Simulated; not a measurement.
Records of electronic-structure calculations.

**Stack of TiSi2As4 under arsenene, unshifted in a perpendicular field**

The cell holds 9 atoms: 6 As, 2 Si and 1 Ti. Cell: a = 3.660 Å, b = 3.660 Å, c = 31.644 Å, α = 90.0°, β = 90.0°, γ = 120.0°. Regions: layer 1: TiSi2As4, 7 atoms (4 As, 2 Si and 1 Ti); layer 2: arsenene, 2 atoms (2 As). Vacuum lies along c.

```yaml
method: plane-wave DFT, PBE-D3(BJ), built-in PAW (and 4 further levels or steps)
program: unnamed code
settings_of_one_run: cutoff 420 eV, 18×18×1 k-mesh, smearing width 0.05 eV, 2 layers, stack of TiSi2As4 under arsenene, unshifted, PAW set soft 2
cost: 13 runs, 13 min in all on 4 threads of Intel Xeon Platinum 8375C at 2.90GHz (Ice Lake), shared host (the runs of this entry)
notes: The program’s warnings: xc potential rough in thin density. There is no gap over 0.03 eV, with or without the field. The main runs have no spin polarisation; a magnetic state could lie lower and would change these results. The field series itself is without spin-orbit coupling. The outer anions sit over the metal atoms, one of several polytypes of such layers and not the lowest for every compound.
gap_without_field: none
work_function_upper_face: 4.62 eV
step_between_the_vacuum_levels: -0.346 eV
equivalent_conductor_thickness_atoms_held: 15.9 Å
equivalent_conductor_thickness_atoms_relaxed: 15.9 Å
largest_split_over_2k_that_stays_linear_in_k_at_0p1_v_a: 0.323 eV Å
```

The induced dipole equals that of a perfect conductor 15.91 Å thick, while the outer atoms lie 13.64 Å apart. The two faces differ: the vacuum level above lies 0.35 eV lower than the one below.

[Logs are printed without paths, hosts, clocks, repeated set-up lines and the standing remarks that a program may print on its own settings, such as how far it seeks lower states.]

[Hosts, paths, dates, database ids (printed as entryN), source tags and the programs' standing remarks are cut or masked in the printed files.]

[Maps of the electrostatic potential energy from the program leave out the sawtooth potential of an applied field or a dipole correction, so their vacuum need not be flat; planar profiles and work functions include it.]
